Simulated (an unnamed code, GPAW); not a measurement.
# Polarising 1T-CaCl2 bilayer, AA with a field along the normal

The dipole of the cell at several fields, atoms fixed. What does the strongest field give, and what length does the slope stand for?

**Method.** GPAW 26.7.0, plane waves (400 eV), PAW setups, PBE, 9×9 mesh, a dipole layer in the vacuum; geometry relaxed without an applied field with the unnamed code. The cell's area is 14.37 Å², and e/ε0 = 180.95 V Å.

Results, with one row withheld:

```tsv
field (V/Å)	dipole (e Å)
−0.2	−0.1134
−0.1	−0.0567
−0.05	−0.0284
0.05	0.0283
0.1	0.0567
0.2	0.1134
0.3	?
```

To predict: What is the dipole at 0.3 V/Å?

**Working.** A line through the 6 points has the slope α = 0.567 e Å per V/Å and the intercept p₀ = −0.0000 e Å (r.m.s. residual 2.4e−05). At 0.3 V/Å it gives p = −0.0000 + 0.567 × 0.3 = 0.1701 e Å; the run gives 0.1701 e Å, so the response stays linear to 0.0 % of the induced part. Dividing by ε0 and the area: α/(ε0 A) = 0.567 × 180.95 / 14.37 = 7.14 Å, against 8.59 Å between the outer nuclei. For a gapped layer this length is t(1 − 1/ε), so it fixes ε only once a thickness t is chosen.

Caveats: This is the electronic response alone; ions that move would add to it in polar layers. No run was spin-polarised, so magnetic states weren't tested.

Measured cost of this study's runs, whether or not they are used above (CaCl2, 6 atoms), on shared hosts:

| program | run | level | k-mesh | cutoff | hardware | runs | wall time |
| --- | --- | --- | --- | --- | --- | --- | --- |
| unnamed code | cell relaxation | PBE+D3(BJ) | 9×9×1 | 420 eV | 4 threads of Intel Xeon 6975P-C (Granite Rapids) | 1 | 17 s |

[Logs are printed without paths, hosts, clocks, repeated set-up lines and the standing remarks that a program may print on its own settings, such as how far it seeks lower states.]
